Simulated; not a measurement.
## honeycomb SnTe bilayer, like faces together: gap against applied field, fitted and tested on a withheld row

System: honeycomb SnTe bilayer, like faces together, 2 Te and 2 Sn in the cell. Cell as run: a = 4.228, b = 4.228, c = 24.204 Å, angles 90.0, 90.0, 120.0°, 4 atoms. From the study “Honeycomb SnTe bilayer (like faces together) in a perpendicular field”.

Method: plane-wave DFT, PBE-D3(BJ), built-in PAW; response to a field along the normal, atoms held. The program's warnings: xc potential rough in thin density. Semilocal functionals give gaps that are too small, and excitons are not included.

The smaller of the gaps on the path and on the k-mesh, counted as 0 under 0.03 eV.

The table, with one value held back:

| applied field (V/Å) | gap (eV) |
| --- | --- |
| -0.25 | 0.6868 |
| -0.03 | 0.6782 |
| 0 | 0.6769 |
| 0.03 | 0.6756 |
| 0.15 | ? |
| 0.25 | 0.6650 |

What gap should the row at applied field = 0.15 V/Å hold? Fit a suitable law to the other rows.

**Law.** A field shifts band edges to first order where they sit on different layers and to second order through mixing, so the gap is fitted as a parabola in the field. In symbols, E_g = c0 + c1 F + c2 F², with gap in eV.

**Fit.** Least squares on 5 rows gives c0 = 0.67691, c1 = -0.043596 and c2 = -0.016153.

| applied field (V/Å) | computed | fit | computed − fit |
| --- | --- | --- | --- |
| -0.25 | 0.6868 | 0.68680 | 0.00000 |
| -0.03 | 0.6782 | 0.67820 | 0.00000 |
| 0 | 0.6769 | 0.67691 | -0.00001 |
| 0.03 | 0.6756 | 0.67559 | 0.00001 |
| 0.25 | 0.6650 | 0.66500 | 0.00000 |

The linear term is -0.0436 eV per V/Å and the quadratic one -0.0162 eV per (V/Å)².

**Prediction.** At applied field = 0.15 V/Å the law predicts 0.67001 eV. The computed value is 0.6700 eV, within one unit of its last digit of the prediction. The row lies between fitted rows, so this is an interpolation. The miss is of the size of the rounding of the printed values.

Wall times in the study that this comes from, which may hold more runs than are used here (PBE-D3(BJ), SnTe, 4 atoms, k-mesh 12×12×1, cutoff 420 eV), all on 4 threads of AMD EPYC 9R45 (Zen 5), shared host:

| run | runs | wall time |
| --- | --- | --- |
| SCF, bands and DOS | 2 | 10 to 11 s each |
| SCF and bands | 4 | 5.7 to 5.9 s each |

[Hosts, paths, dates, database ids (printed as entryN), source tags and the programs' standing remarks are cut or masked in the printed files.]

[Maps of the electrostatic potential energy from the program leave out the sawtooth potential of an applied field or a dipole correction, so their vacuum need not be flat; planar profiles and work functions include it.]
